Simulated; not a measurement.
# Cs on Ir(110): change of the work function, part 2 of 4

How does Cs on the hollow site change the work function of Ir(110) as the layer fills?

Plane-wave DFT, PBE, built-in PAW (the session's first sound run).

So far, work function, upper face (eV): step 2 (the clean slab) 4.93.

## Step 3: The covered slab, coverage 0.25 ML

System of this step: Cs/Ir(110). The cell holds 21 atoms: 20 Ir and 1 Cs. Cell: a = 7.680 Å, b = 5.431 Å, c = 26.596 Å, α = 90.0°, β = 90.0°, γ = 90.0°. Vacuum lies along c.

The clean slab as it ended is repeated in the plane and the adsorbate is set on one face; the cell's size fixes the coverage, and the k-mesh shrinks with it to keep the sampling density about even. Adsorbate and upper layers relax, since the dipole depends on the height.

Contents of input.yaml:

```yaml
crystal:
  lattice:
    - [7.68, 0.0, 0.0]
    - [0.0, 5.4305800796, 0.0]
    - [0.0, 0.0, 26.5957580096]
  atoms:
    - { symbol: Ir, position: [0.0, 0.0, 0.3383998304] }
    - { symbol: Ir, position: [0.25, 0.25, 0.3894472575] }
    - { symbol: Ir, position: [0.0, 0.0, 0.4383435364] }
    - { symbol: Ir, position: [0.25, 0.25, 0.4949041268] }
    - { symbol: Ir, position: [0.0, 0.0, 0.5379642145] }
    - { symbol: Ir, position: [0.0, 0.5, 0.3383998304] }
    - { symbol: Ir, position: [0.25, 0.75, 0.3894472575] }
    - { symbol: Ir, position: [0.0, 0.5, 0.4383435364] }
    - { symbol: Ir, position: [0.25, 0.75, 0.4949041268] }
    - { symbol: Ir, position: [0.0, 0.5, 0.5379642145] }
    - { symbol: Ir, position: [0.5, 0.0, 0.3383998304] }
    - { symbol: Ir, position: [0.75, 0.25, 0.3894472575] }
    - { symbol: Ir, position: [0.5, 0.0, 0.4383435364] }
    - { symbol: Ir, position: [0.75, 0.25, 0.4949041268] }
    - { symbol: Ir, position: [0.5, 0.0, 0.5379642145] }
    - { symbol: Ir, position: [0.5, 0.5, 0.3383998304] }
    - { symbol: Ir, position: [0.75, 0.75, 0.3894472575] }
    - { symbol: Ir, position: [0.5, 0.5, 0.4383435364] }
    - { symbol: Ir, position: [0.75, 0.75, 0.4949041268] }
    - { symbol: Ir, position: [0.5, 0.5, 0.5379642145] }
    - { symbol: Cs, position: [0.25, 0.25, 0.6616001696] }
kpoints:
  mp_grid: { grid: [4, 6, 1] }
hamiltonian:
  xc: pbe
scf:
  occupations: { method: fermi_dirac, width: 0.1 }
  convergence: { dr2_threshold: 1.0e-08 }
efield:
  axis: 3
  dipole_correction: true
  ramp_position: 0.97
  ramp_width: 0.06
relax:
  f_tol: 0.02
  max_steps: 60
  constraints: [{ sites: [0, 1, 5, 6, 10, 11, 15, 16] }]
output:
  bader: true
  dos: { projected: true, e_range: [-8, 4] }
  write_potential: true
  write_density: true
  volumetric_format: npy
  elf: true
```

Run with:

```sh
dft run input.yaml --threads 4 --pin off --max-ram 12288MiB --backend cpu --events-out ev --progress --plain --runs-dir out
```

Numbers of over 12 decimals in the logs are rounded to 6 here.

What it wrote:

```text
[...]
Crystal: 21 atoms, lattice volume = 1109.225 Å³
Basis set: ecut = 420 eV, 21635 PW (Γ), exchange–correlation on 108×80×360 points (8 copies of the dense FFT grid, shifted against one another)
Bands: 210, of which v1, the nominal top of the filled ones, is band 175 counted from 1 (174 counted from 0)
Symmetry: 4 space group operations
[...]
k-points: 12 of 24
[...]
SCF iter   1: F=—  HF=-244363.539763 eV  |F-HF|=—  |Δ(HF+E_count)|=         —  Δρ=6.57e-3  dr2=2.92e0  ethr=1.77e-3  p=0.843 e·Å  D=1.37e-1 V/Å  ΔV_dip=-3.66 eV  dr2_dipole=4.77e-4  V_vac-E_F(+/−)=1.05/4.71 eV  ⟨swp⟩=8.5  Hψ=11275  notcnv=0  defer=4
[...]
SCF iter  11: F=-244363.448166 eV  HF=-244363.448166 eV  |F-HF|=2.79e-9  |Δ(HF+E_count)|=   4.63e-8  Δρ=4.55e-7  dr2=8.40e-9  ethr=2.87e-12  p=0.812 e·Å  D=1.32e-1 V/Å  ΔV_dip=-3.52 eV  dr2_dipole=8.47e-11  V_vac-E_F(+/−)=1.45/4.97 eV  ⟨swp⟩=15.2  Hψ=18485  notcnv=0
SCF 1 converged in 11 iterations: F = -244363.448166 eV  dr2 = 8.40e-9
[...]
relax step   1: F+E_penalty+E_count = -244363.44816556 eV  Δ(F+E_penalty+E_count) = +0.000e0 eV  max|allowed force component| = 7.599e-1 eV/Å  Δτ_max = 0.0000 Å  (11 SCF iters, accepted)
[...]
SCF iter  10: F=-244363.549337 eV  HF=-244363.549337 eV  |F-HF|=2.91e-11  |Δ(HF+E_count)|=   1.40e-8  Δρ=2.11e-7  dr2=1.23e-9  ethr=1.86e-12  p=0.814 e·Å  D=1.33e-1 V/Å  ΔV_dip=-3.53 eV  dr2_dipole=9.83e-11  V_vac-E_F(+/−)=1.43/4.96 eV  ⟨swp⟩=14.3  Hψ=17434  notcnv=0
SCF 2 converged in 10 iterations: F = -244363.549337 eV  dr2 = 1.23e-9
relax step   2: F+E_penalty+E_count = -244363.54933703 eV  Δ(F+E_penalty+E_count) = -1.012e-1 eV  max|allowed force component| = 6.762e-1 eV/Å  Δτ_max = 0.0991 Å  (10 SCF iters, accepted)
[...]
SCF iter   9: F=-244363.665403 eV  HF=-244363.665403 eV  |F-HF|=8.76e-9  |Δ(HF+E_count)|=   5.51e-8  Δρ=5.60e-7  dr2=7.99e-9  ethr=1.18e-12  p=0.787 e·Å  D=1.28e-1 V/Å  ΔV_dip=-3.42 eV  dr2_dipole=2.13e-11  V_vac-E_F(+/−)=1.54/4.95 eV  ⟨swp⟩=16.0  Hψ=18871  notcnv=0
SCF 3 converged in 9 iterations: F = -244363.665403 eV  dr2 = 7.99e-9
relax step   3: F+E_penalty+E_count = -244363.66540264 eV  Δ(F+E_penalty+E_count) = -1.161e-1 eV  max|allowed force component| = 4.508e-1 eV/Å  Δτ_max = 0.1919 Å  (9 SCF iters, accepted)
[...]
relax step   4: F+E_penalty+E_count = -244363.72612023 eV  Δ(F+E_penalty+E_count) = -6.072e-2 eV  max|allowed force component| = 1.077e-1 eV/Å  Δτ_max = 0.1952 Å  (10 SCF iters, accepted)
[...]
relax step   5: F+E_penalty+E_count = -244363.73296147 eV  Δ(F+E_penalty+E_count) = -6.841e-3 eV  max|allowed force component| = 3.773e-2 eV/Å  Δτ_max = 0.0508 Å  (9 SCF iters, accepted)
SCF iter   1: F=—  HF=-244363.733758 eV  |F-HF|=—  |Δ(HF+E_count)|=         —  Δρ=3.20e-4  dr2=1.27e-3  ethr=2.26e-6  p=0.726 e·Å  D=1.18e-1 V/Å  ΔV_dip=-3.15 eV  dr2_dipole=2.87e-4  V_vac-E_F(+/−)=1.79/4.94 eV  ⟨swp⟩=3.1  Hψ=5119  notcnv=0  defer=45
[...]
SCF iter   8: F=-244363.733473 eV  HF=-244363.733473 eV  |F-HF|=4.98e-9  |Δ(HF+E_count)|=   3.16e-8  Δρ=2.90e-7  dr2=3.89e-9  ethr=2.87e-12  p=0.721 e·Å  D=1.18e-1 V/Å  ΔV_dip=-3.13 eV  dr2_dipole=1.77e-10  V_vac-E_F(+/−)=1.81/4.93 eV  ⟨swp⟩=13.1  Hψ=17535  notcnv=0
SCF 6 converged in 8 iterations: F = -244363.733473 eV  dr2 = 3.89e-9
relax step   6: F+E_penalty+E_count = -244363.73347277 eV  Δ(F+E_penalty+E_count) = -5.113e-4 eV  max|allowed force component| = 1.150e-2 eV/Å  Δτ_max = 0.0154 Å  (8 SCF iters, accepted)
NSCF: frozen V_eff on 12 k-points
[...]
SCF converged after 8 iterations
Free energy (F): -244363.733473 eV
[...]
Internal energy: -244362.711020 eV  (E = F + TS)
E sigma→0 (E₀):  -244363.222246 eV
Entropy (-TS):   -1.022453 eV (-48.688 meV/atom)
Fermi energy:    4.440261 eV
Dipole field:    D = 0.117563 V/Å  (p = 0.720656 e·Å, saw-weighted, corrected)
Work function:   Φ+ = 1.8055 eV   Φ− = 4.9322 eV
[...]
--- Forces (eV/Å), atoms counted from 1 ---
  atom   1  Ir    -0.02735739    -0.00171173     1.11712977
  atom   2  Ir     0.00000000     0.00000000    -1.08579222
  atom   3  Ir     0.00603397     0.00456630     0.00715679
  atom   4  Ir     0.00000000     0.00000000    -0.01109105
  atom   5  Ir     0.00492919     0.00028620     0.00618567
  atom   6  Ir    -0.02735739     0.00171173     1.11712977
  atom   7  Ir     0.00000000     0.00000000    -1.04823209
  atom   8  Ir     0.00603397    -0.00456630     0.00715679
  atom   9  Ir     0.00000000     0.00000000    -0.01149656
  atom  10  Ir     0.00492919    -0.00028620     0.00618567
  atom  11  Ir     0.02735739    -0.00171173     1.11712977
  atom  12  Ir     0.00000000     0.00000000    -1.13810388
  atom  13  Ir    -0.00603397     0.00456630     0.00715679
  atom  14  Ir     0.00000000     0.00000000    -0.00874964
  atom  15  Ir    -0.00492919     0.00028620     0.00618567
  atom  16  Ir     0.02735739     0.00171173     1.11712977
  atom  17  Ir     0.00000000     0.00000000    -1.20564070
  atom  18  Ir    -0.00603397    -0.00456630     0.00715679
  atom  19  Ir     0.00000000     0.00000000    -0.01054610
  atom  20  Ir    -0.00492919    -0.00028620     0.00618567
  atom  21  Cs     0.00000000     0.00000000    -0.00225319
  max |Σ_I F_I| component: 1.65e-5 eV/Å
--- Band table (eV; the first three rows and the last of 12) ---
  k-point 0: bands = [... 171 lower, 4.5060, 4.5806, 4.6800, 4.7010, 5.0046, 5.0406, 5.0638, 5.1580, ... 31 higher]
  k-point 1: bands = [... 171 lower, 4.3756, 4.3920, 4.4068, 4.5052, 4.6022, 4.6478, 4.7045, 4.8156, ... 31 higher]
  k-point 2: bands = [... 171 lower, 4.0990, 4.1195, 4.1855, 4.2282, 4.3628, 4.4341, 4.4931, 4.5226, ... 31 higher]
  k-point 11: bands = [... 171 lower, 3.7053, 4.2941, 4.3111, 4.3167, 4.3374, 4.3631, 4.3665, 4.3738, ... 31 higher]
--- Relaxed structure (6 steps of the walk, 6 accepted, 0 SCFs on fresh bases) ---
  F+E_penalty+E_count = -244363.73347277 eV   max|allowed force component| = 1.150e-2 eV/Å
  atoms:
    - { symbol: Ir, position: [0.0, 0.0, 0.338400] }
    - { symbol: Ir, position: [0.25, 0.25, 0.389447] }
    - { symbol: Ir, position: [0.00127843, 0.000119695, 0.437933] }
    - { symbol: Ir, position: [0.25, 0.25, 0.496516] }
    - { symbol: Ir, position: [-0.00375626, -0.00106352, 0.538638] }
    - { symbol: Ir, position: [0.0, 0.5, 0.338400] }
    - { symbol: Ir, position: [0.25, 0.750000, 0.389447] }
    - { symbol: Ir, position: [0.00127843, 0.499880, 0.437933] }
    - { symbol: Ir, position: [0.25, 0.750000, 0.497822] }
    - { symbol: Ir, position: [-0.00375626, 0.501064, 0.538638] }
    - { symbol: Ir, position: [0.5, 0.0, 0.338400] }
    - { symbol: Ir, position: [0.75, 0.25, 0.389447] }
    - { symbol: Ir, position: [0.498722, 0.000119695, 0.437933] }
    - { symbol: Ir, position: [0.75, 0.25, 0.494497] }
    - { symbol: Ir, position: [0.503756, -0.00106352, 0.538638] }
    - { symbol: Ir, position: [0.5, 0.5, 0.338400] }
    - { symbol: Ir, position: [0.75, 0.750000, 0.389447] }
    - { symbol: Ir, position: [0.498722, 0.499880, 0.437933] }
    - { symbol: Ir, position: [0.75, 0.750000, 0.493528] }
    - { symbol: Ir, position: [0.503756, 0.501064, 0.538638] }
    - { symbol: Cs, position: [0.25, 0.25, 0.640826] }
--- Bader charges: 21 sites ---
  site symbol  charge [e]  shift [e]
     0     Ir     -0.0659     0.0001
     1     Ir      0.0477     0.0001
     2     Ir      0.0259     0.0001
     3     Ir     -0.0019     0.0002
     4     Ir     -0.1930     0.0002
     5     Ir     -0.0659     0.0001
     6     Ir      0.0518     0.0001
     7     Ir      0.0259     0.0001
     8     Ir      0.0103     0.0002
     9     Ir     -0.1930     0.0002
    10     Ir     -0.0659     0.0001
    11     Ir      0.0591     0.0001
    12     Ir      0.0259     0.0001
    13     Ir      0.0051     0.0001
    14     Ir     -0.1930     0.0002
    15     Ir     -0.0658     0.0001
    16     Ir      0.0535     0.0001
    17     Ir      0.0259     0.0001
    18     Ir      0.0106     0.0002
    19     Ir     -0.1930     0.0002
    20     Cs      0.6956     0.0000
  estimated error of the sums over rays = 8.0e-4 e
```

It took 9.5 min on 4 threads of Arm Neoverse V2, shared host; peak memory 5.7 GiB; 38 min of CPU time.

Step by step:

| step | energy less that of the first step (eV) | largest force component (eV/Å) |
| --- | --- | --- |
| 1 | 0.0000 | 0.7599 |
| 2 | -0.1012 | 0.6762 |
| 3 | -0.2172 | 0.4508 |
| 4 | -0.2780 | 0.1077 |
| 5 | -0.2848 | 0.0377 |
| 6 | -0.2853 | 0.0115 |

The run keeps the 4 symmetry operations that it works with, so distortions that break them were not tested.

The atoms that moved most (Å):

| atom | dx | dy | dz | length |
| --- | --- | --- | --- | --- |
| Cs21 | 0.000 | 0.000 | -0.553 | 0.553 |
| Ir9 | 0.000 | 0.000 | 0.078 | 0.078 |
| Ir4 | 0.000 | 0.000 | 0.043 | 0.043 |
| Ir19 | 0.000 | 0.000 | -0.037 | 0.037 |
| Ir10 | -0.029 | 0.006 | 0.018 | 0.034 |
| Ir5 | -0.029 | -0.006 | 0.018 | 0.034 |
| Ir20 | 0.029 | 0.006 | 0.018 | 0.034 |
| Ir15 | 0.029 | -0.006 | 0.018 | 0.034 |

Final coordinates:

```
Ir Cs
1.0
     7.68000    0.00000    0.00000
     0.00000    5.43058    0.00000
     0.00000    0.00000   26.59576
Ir Cs
20 1
Direct
  0.00000 0.00000 0.33840
  0.25000 0.25000 0.38945
  0.00128 0.00012 0.43793
  0.25000 0.25000 0.49652
  0.99624 0.99894 0.53864
  0.00000 0.50000 0.33840
  0.25000 0.75000 0.38945
  0.00128 0.49988 0.43793
  0.25000 0.75000 0.49782
  0.99624 0.50106 0.53864
  0.50000 0.00000 0.33840
  0.75000 0.25000 0.38945
  0.49872 0.00012 0.43793
  0.75000 0.25000 0.49450
  0.50376 0.99894 0.53864
  0.50000 0.50000 0.33840
  0.75000 0.75000 0.38945
  0.49872 0.49988 0.43793
  0.75000 0.75000 0.49353
  0.50376 0.50106 0.53864
  0.25000 0.25000 0.64083
```

This step gave:

| Property | Result |
| --- | --- |
| energy at zero smearing | -244363.2222 eV |
| work function, upper face | 1.805 eV |
| work function, lower face | 4.932 eV |
| dipole along the normal | 0.7207 e·Å |
| step between the vacuum levels | -3.127 eV |

Running mean over 1.358 Å of the planar mean; the ramp of the sawtooth is left out. Electron's electrostatic potential energy less the Fermi level against z:

| z (Å) | electron's electrostatic potential energy less the Fermi level (eV) |
| --- | --- |
| 3.5 | 4.93 |
| 4.0 | 4.93 |
| 4.5 | 4.93 |
| 5.0 | 4.93 |
| 5.5 | 4.92 |
| 6.0 | 4.90 |
| 6.5 | 4.83 |
| 7.0 | 4.54 |
| 7.5 | 3.45 |
| 8.0 | -0.382 |
| 8.5 | -6.53 |
| 9.0 | -11.2 |
| 9.5 | -12.7 |
| 10.0 | -13.3 |
| 10.5 | -14.0 |
| 11.0 | -14.2 |
| 11.5 | -13.6 |
| 12.0 | -12.0 |
| 12.5 | -11.5 |
| 13.0 | -13.1 |
| 13.5 | -15.3 |
| 14.0 | -15.0 |
| 14.5 | -11.1 |
| 15.0 | -4.77 |
| 15.5 | 0.566 |
| 16.0 | 1.89 |
| 16.5 | 0.902 |
| 17.0 | -0.0834 |
| 17.5 | -0.0654 |
| 18.0 | 0.627 |
| 18.5 | 1.36 |
| 19.0 | 1.68 |
| 19.5 | 1.76 |
| 20.0 | 1.79 |
| 20.5 | 1.80 |
| 21.0 | 1.80 |
| 21.5 | 1.80 |
| 22.0 | 1.80 |
| 22.5 | 1.81 |
| 23.0 | 1.81 |

The density of states has structure finer than the step of the table below, so its rows give means over 0.25 eV, whole bins alone (the curve runs from -8 to 1.98 eV). Peaks (eV: height): -4.720: 36.4, -3.400: 37.7, -3.070: 42.3, -2.950: 44.2, -2.860: 41.4, -0.060: 42.0, 0.510: 37.9.

The density of states by energy, zero at the Fermi level; means over each step:

| energy (eV) | density of states (states/eV a cell) |
| --- | --- |
| -7.75 | 5.62 |
| -7.50 | 7.47 |
| -7.25 | 9.46 |
| -7.00 | 17.6 |
| -6.75 | 12.9 |
| -6.50 | 17.9 |
| -6.25 | 21.9 |
| -6.00 | 23.5 |
| -5.75 | 17.8 |
| -5.50 | 21.0 |
| -5.25 | 17.6 |
| -5.00 | 17.2 |
| -4.75 | 33.0 |
| -4.50 | 25.1 |
| -4.25 | 23.7 |
| -4.00 | 23.4 |
| -3.75 | 23.7 |
| -3.50 | 30.4 |
| -3.25 | 30.8 |
| -3.00 | 36.7 |
| -2.75 | 28.3 |
| -2.50 | 22.1 |
| -2.25 | 19.9 |
| -2.00 | 24.1 |
| -1.75 | 27.9 |
| -1.50 | 26.7 |
| -1.25 | 28.4 |
| -1.00 | 23.3 |
| -0.75 | 24.4 |
| -0.50 | 25.5 |
| -0.25 | 24.9 |
| 0.00 | 35.3 |
| 0.25 | 23.4 |
| 0.50 | 29.6 |
| 0.75 | 27.1 |
| 1.00 | 25.9 |
| 1.25 | 15.2 |
| 1.50 | 13.5 |
| 1.75 | 7.80 |

Projected DOS per atom over height of the atomic layer and energy from the Fermi level. Layers: Ir4 Ir4 Ir4 Ir4 Ir4 Cs from below.

Ten even steps from '0' (0.01 states/eV) to '9' (1.93 states/eV), each cell a mean:
```
111113
233434
667651
866570
975791
854570
855550
956570
945490
633470
965780
989680
666660
564660
685760
343550
365640
367630
258530
146410
123210
011100
```
Columns: height of the atomic layer (Å) from 9 to 17.0 (not evenly spaced); rows upwards: energy from the Fermi level (eV) from -7.96 to 1.95.

Valence density in the ca plane at fractional y = 0.250, with atoms of Ir and Cs within 0.2 Å of it. It is the smooth field of the valence electrons, not physical close to the nuclei.

Ten steps, logarithmic in the rise over the least value, from '0' (0.0 e/Å³) to '9' (8.9 e/Å³), each cell a mean:
```
12333322233332222333321000000000000000000000
11233333333333333333211000000000000000000000
01123356543334565432110000000000000000000000
00123578874335888632100000000000000000000000
00113699985347999742100000000000000000000000
00113699985347999742100000000000000000000000
00123478864335888632100000000000000000000000
01123345543333555432110000000000000000000000
11233333333333333333211000000000000000000000
12333322233332222333321000000000000000000000
12333322233332222333321000000000000000000000
11233332333332223333221112211000000000000000
01223334433333344332211234432100000000000000
01123467753334677532111345554210000000000000
00113589975336899742112454455310000000000000
00113699985347999852112453145310000000000000
00113589975336899742112455455310000000000000
01123467753334677532111345554210000000000000
01223334433333344332211234432100000000000000
12233332233332223333221111211000000000000000
12333322233332222333321000000000000000000000
```
Columns run along c (16.0 Å, from fractional 0.29 to 0.89 of the cell), rows up along a (7.7 Å). Atoms in or near the plane, at fractional coordinates: Ir at (0.39, 0.25), Ir at (0.50, 0.25), Ir at (0.39, 0.75), Ir at (0.49, 0.75), Cs at (0.64, 0.25).

Electrostatic potential energy in the ca plane at fractional y = 0.250, with atoms of Ir and Cs within 0.2 Å of it. With pseudopotentials it is smooth inside the atoms' cores, unlike the true potential.

Ten even steps from '0' (-55 eV) to '9' (9 eV), each cell a mean:
```
99998999999899999999999999999999999999999999
99999998899999989999999999999999999999999999
99999875678998656899999999999999999999999999
99999720147985201589999999999999999999999999
99998500016883000389999999999999999999999999
99998500016883000389999999999999999999999999
99999720147985201589999999999999999999999999
99999876678998766899999999999999999999999999
99999998899999989999999999999999999999999999
99998999999899999999999999999999999999999999
99988999998899999989999999999999999999999999
99999999999999999999999999899999999999999999
99999987889999878899999987778999999999999999
99999853368997423689999865557899999999999999
99999610027985000379998655555899999999999999
99998500016884000279998655555799999999999999
99999610027985100379998655555899999999999999
99999853368997433689999865557899999999999999
99999987889999878899999987778999999999999999
99999999999999999999999999899999999999999999
99988999998899999989999999999999999999999999
```
Columns run along c (16.0 Å, from fractional 0.29 to 0.89 of the cell; values clipped at the 3rd and 97th percentile), rows up along a (7.7 Å). Atoms in or near the plane, at fractional coordinates: Ir at (0.39, 0.25), Ir at (0.50, 0.25), Ir at (0.39, 0.75), Ir at (0.49, 0.75), Cs at (0.64, 0.25).

ELF in the ca plane at fractional y = 0.250, with atoms of Ir and Cs within 0.2 Å of it. It is the smooth field of the valence electrons, not physical close to the nuclei.

Ten even steps from '0' (0.00) to '9' (0.88), each cell a mean:
```
34443322223332222334444200000000000000000000
33333322233333223343333210000000000000000000
22333334433332344333322110000000000000000000
11233357743334676433211000000000000000000000
01123575674335757633210000000000000000000000
01123575674335757633210000000000000000000000
11233357742333676433211000000000000000000000
22333334433332343333322110000000000000000000
33333322233333223344333210000000000000000000
34443321223332222334444200000000000000000000
34443321223432212334443101121100000000000000
34443322233333222334432125665310000000000000
23333333333332233343321379998641000000000000
12233346632332465333211799999852000000000000
01233467763334777533203994269973100000000000
01123575574335746643104981049973100000000000
01233467763334777533203995379963100000000000
12233346532332465333211699999852000000000000
23333333333332233343321279998641000000000000
34443322233333222334432124665310000000000000
34443321223432112334443100121100000000000000
```
Columns run along c (16.0 Å, from fractional 0.29 to 0.89 of the cell), rows up along a (7.7 Å). Atoms in or near the plane, at fractional coordinates: Ir at (0.39, 0.25), Ir at (0.50, 0.25), Ir at (0.39, 0.75), Ir at (0.49, 0.75), Cs at (0.64, 0.25).

The relaxation took 6 steps and lowered the energy by 0.29 eV; the largest force on the free atoms ends at 0.011 eV/Å.

By hand: a sheet of dipoles makes a step −p/(ε₀A) in the electron's potential. With e/ε₀ = 180.95 V·Å, p = 0.7207 e·Å and A = 41.71 Å², that is −180.95 × (0.7207) / 41.71 = -3.127 eV, and the two vacuum levels of the run differ by -3.127 eV.

The covered face has 1.81 eV, -3.12 eV against the clean one; the bare back face has moved by +0.08 eV, a measure of how thin the slab is.

[end of part 2 of 4]

[Logs are printed without paths, hosts, clocks, repeated set-up lines and the standing remarks that a program may print on its own settings, such as how far it seeks lower states.]

[Hosts, paths, dates, database ids (printed as entryN), source tags and the programs' standing remarks are cut or masked in the printed files.]

[Maps of the electrostatic potential energy from the program leave out the sawtooth potential of an applied field or a dipole correction, so their vacuum need not be flat; planar profiles and work functions include it.]
